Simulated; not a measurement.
# BaLiCl3 (built on the sites of a database entry of BaLiF3), mode at q = (-0.5, -0.5, -0.5) of 81.9i cm⁻¹, pattern of space group no. 167: energy from the parent against largest atomic shift, fitted and tested on a withheld row

System: BaLiCl3 (built on the sites of a database entry of BaLiF3), mode at q = (-0.5, -0.5, -0.5) of 81.9i cm⁻¹, pattern of space group no. 167, 2 Ba, 2 Li and 6 Cl in the cell. Cell as run: a = 6.777, b = 6.777, c = 6.777 Å, angles 90.0, 60.0, 60.0°, 10 atoms. From the study “BaLiCl3 (built on the sites of a database entry of BaLiF3): a soft mode frozen in”.

Method: DFT PBEsol, scalar-relativistic, plane waves, PAW. Settings shared by all rows: cutoff 420 eV, 4×4×4 k-mesh. Of the 4 patterns followed to their end from this parent, this one ends 0.964 meV/atom above the lowest, Imma. Another end point lies within 1 meV/atom; how such a difference moves with mesh and cutoff was not tested. Each path keeps the symmetry of its pattern, so a lower phase may lie along a pattern not tried. Spin-orbit coupling is left out, which can matter for the heavy elements here. The starting cell was built on a prototype and not taken from a measurement, so the phase need not exist.

Computed values, one withheld:

```
largest atomic shift (Å)  energy from the parent (meV/atom)
                       0                               0.00
                    0.04                              -0.42
                    0.08                              -1.64
                    0.14                                  ?
                    0.22                             -10.16
                    0.32                             -15.69
                    0.45                             -10.54
                     0.6                              36.85
```

Q: What energy from the parent should the row at largest atomic shift = 0.14 Å hold? Fit a suitable law to the other rows.

**Law.** Measured from the parent, where it is zero, the energy is expanded in even powers of the amplitude, as for a mode whose two signs are alike. In symbols, E = c2 u² + c4 u⁴ + c6 u⁶, with energy from the parent in meV/atom.

**Fit.** Least squares on 6 rows gives c2 = -260.039, c4 = 1053.88 and c6 = -131.163.

```
largest atomic shift (Å)  computed      fit  computed − fit
                    0.04     -0.42   -0.413          -0.007
                    0.08     -1.64   -1.621          -0.019
                    0.22    -10.16  -10.132          -0.028
                    0.32    -15.69  -15.718           0.028
                    0.45    -10.54  -10.531          -0.009
                     0.6     36.85   36.849           0.001
```

The quadratic term is negative, so the parent is unstable along this mode; the fit's minimum lies at u = 0.355 Å, 16.3 meV/atom down.

**Prediction.** At largest atomic shift = 0.14 Å the law predicts -4.693 meV/atom. The computed value is -4.72 meV/atom, 0.027 below the prediction. The row lies between fitted rows, so this is an interpolation. The miss is 1.5 times the rms residual of the fit, 0.018.

Measured cost of this study's runs, whether or not they are used above (PBEsol, BaLiCl3, cutoff 420 eV), all on 4 threads of Arm Neoverse V2, shared host:

| run | atoms | k-mesh | q-mesh | runs | wall time |
| --- | --- | --- | --- | --- | --- |
| SCF | 5 | 4×4×4 | – | 3 | 0.49 to 0.84 s each |
| cell relaxation | 5 | 6×6×6 | – | 1 | 4.3 s |
| cell relaxation | 5 | 4×4×4 | – | 2 | 1.7 to 1.9 s each |
| DFPT phonons and Raman tensors | 5 | 4×4×4 | – | 1 | 71 s |
| DFPT phonons | 5 | 4×4×4 | 2×2×2 | 1 | 42 s |
| SCF | 10 | 4×4×4 | – | 16 | 1.4 to 2.1 s each |
| cell relaxation | 10 | 4×4×4 | – | 1 | 13 s |

[Logs are printed without paths, hosts, clocks, repeated set-up lines and the standing remarks that a program may print on its own settings, such as how far it seeks lower states.]

[Hosts, paths, dates, database ids (printed as entryN), source tags and the programs' standing remarks are cut or masked in the printed files.]
